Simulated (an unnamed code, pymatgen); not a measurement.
# SrTi: calculated diffraction lines

Space group Cmcm (no. 63), a = 3.5116 Å, b = 16.3804 Å, c = 4.5214 Å.

```
site  atom    x       y    z
  4c    Sr  1/2  0.6520  1/4
  4c    Ti  1/2  0.9705  1/4
```

A made-up structure: cell and coordinates come from a PBE relaxation of a made-up starting structure.

Predict the lines for neutrons of λ = 1.622 Å, 10° to 65° (lines of intensity 2 or more), with no thermal factor.

```csv
2θ (°),d (Å),I,hkl
11.366,8.1902,100.0,020
22.845,4.0951,52.9,040
23.646,3.9583,95.8,021
27.325,3.4336,64.8,110
30.995,3.0352,4.0,041
31.875,2.9535,12.9,130
34.505,2.7345,39.3,111
34.563,2.7301,7.5,060
39.578,2.3955,3.7,150
42.046,2.2607,3.4,002
43.697,2.1792,15.2,022
45.056,2.1167,89.3,151
48.381,1.9791,26.6,042
49.224,1.9473,22.0,170
50.874,1.8882,42.2,112
51.546,1.8652,39.5,081
53.714,1.7952,10.3,132
55.020,1.7558,2.2,200
55.520,1.7412,6.6,062
56.380,1.7168,9.9,220
59.112,1.6441,3.8,152
59.353,1.6380,5.4,0 10 0
60.250,1.6159,7.5,190
60.340,1.6137,18.6,240
60.703,1.6050,35.7,221
64.500,1.5198,2.3,241
```

The strongest lines are 020 at 11.37°, 021 at 23.65° and 151 at 45.06°. These are simulated lines (pymatgen; kinematic powder neutron diffraction, constant wavelength, bound coherent scattering lengths of natural elements, Lorentz factor 1/(sin² θ cos θ), nuclear scattering alone).

Intensity goes as |F|² × multiplicity × Lorentz factor, with F = Σ b exp(−B s²) × Σ exp 2πi(hx + ky + lz) over the elements, s = sin θ/λ (b in fm):

| hkl | s (Å⁻¹) | Sr: b·T × phase sum | Ti: b·T × phase sum | abs F | m | L | I |
| --- | --- | --- | --- | --- | --- | --- | --- |
| 020 | 0.061 | 7.02 × (-1.33) | -3.44 × (3.73) | 22.2 | 2 | 102.5 | 100.0 |
| 042 | 0.253 | 7.02 × (3.11) | -3.44 × (-2.95) | 32.0 | 4 | 6.5 | 26.6 |
| 150 | 0.209 | 7.02 × (0.25) | -3.44 × (-2.40) | 10.0 | 4 | 9.3 | 3.7 |

For 020, |F| is 53 % of what all atoms in phase would give; for 150 it is 24 %.

Measured cost of the runs behind these results (SrTi), all on 4 threads of Arm Neoverse V1, shared host:

| program | run | level | atoms | k-mesh | cutoff | wall time |
| --- | --- | --- | --- | --- | --- | --- |
| pymatgen | neutron powder pattern | – | – | – | – | 1.5 s |
| unnamed code | cell relaxation | PBE | 4 | 6×6×6 | 420 eV | 59 s |

[Logs are printed without paths, hosts, clocks, repeated set-up lines and the standing remarks that a program may print on its own settings, such as how far it seeks lower states.]

[A formula made up here can match a known compound.]
